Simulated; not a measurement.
# puckered SnTe bilayer, AB: gap against applied field, fitted and tested on a withheld row

System: puckered SnTe bilayer, AB, 4 Sn and 4 Te in the cell. Cell as run: a = 4.484, b = 4.411, c = 26.986 Å, angles 90.0, 90.0, 90.0°, 8 atoms. From the study “Puckered SnTe bilayer (AB) in a perpendicular field”.

Method: plane-wave DFT, LDA, built-in PAW; response to a field along the normal, atoms held. The program's warnings: xc potential rough in thin density. Semilocal functionals give gaps that are too small, and excitons are not included. The field series itself is without spin-orbit coupling.

The smaller of the gaps on the path and on the k-mesh, counted as 0 under 0.03 eV.

The table, with one value held back:

```csv
applied field (V/Å),gap (eV)
-0.2,0.3194
-0.1,?
0,0.3226
0.1,0.3218
0.2,0.3194
0.35,0.3128
```

**Question.** Choose a law, fit it, and give the withheld gap (applied field = -0.1 V/Å).

**Law.** A field shifts band edges to first order where they sit on different layers and to second order through mixing, so the gap is fitted as a parabola in the field. In symbols, E_g = c0 + c1 F + c2 F², with gap in eV.

**Fit.** Least squares on 5 rows gives c0 = 0.3226, c1 = 0 and c2 = -0.08.

```csv
applied field (V/Å),computed,fit,computed − fit
-0.2,0.3194,0.31940,0.00000
0,0.3226,0.32260,0.00000
0.1,0.3218,0.32180,0.00000
0.2,0.3194,0.31940,0.00000
0.35,0.3128,0.31280,0.00000
```

The linear term is 0 eV per V/Å and the quadratic one -0.08 eV per (V/Å)².

**Prediction.** At applied field = -0.1 V/Å the law predicts 0.32180 eV. The computed value is 0.3218 eV, within one unit of its last digit of the prediction. The row lies between fitted rows, so this is an interpolation. The miss is of the size of the rounding of the printed values.

Wall times in the study that this comes from, which may hold more runs than are used here (LDA, SnTe, 8 atoms, k-mesh 10×10×1, cutoff 420 eV), all on 4 threads of Arm Neoverse V1, shared host:

| run | runs | wall time |
| --- | --- | --- |
| SCF, bands and DOS | 2 | 2.1 to 2.4 min each |
| SCF and bands | 4 | 2 to 2.1 min each |

[Logs are printed without paths, hosts, clocks, repeated set-up lines and the standing remarks that a program may print on its own settings, such as how far it seeks lower states.]

[Hosts, paths, dates, database ids (printed as entryN), source tags and the programs' standing remarks are cut or masked in the printed files.]

[Maps of the electrostatic potential energy from the program leave out the sawtooth potential of an applied field or a dipole correction, so their vacuum need not be flat; planar profiles and work functions include it.]
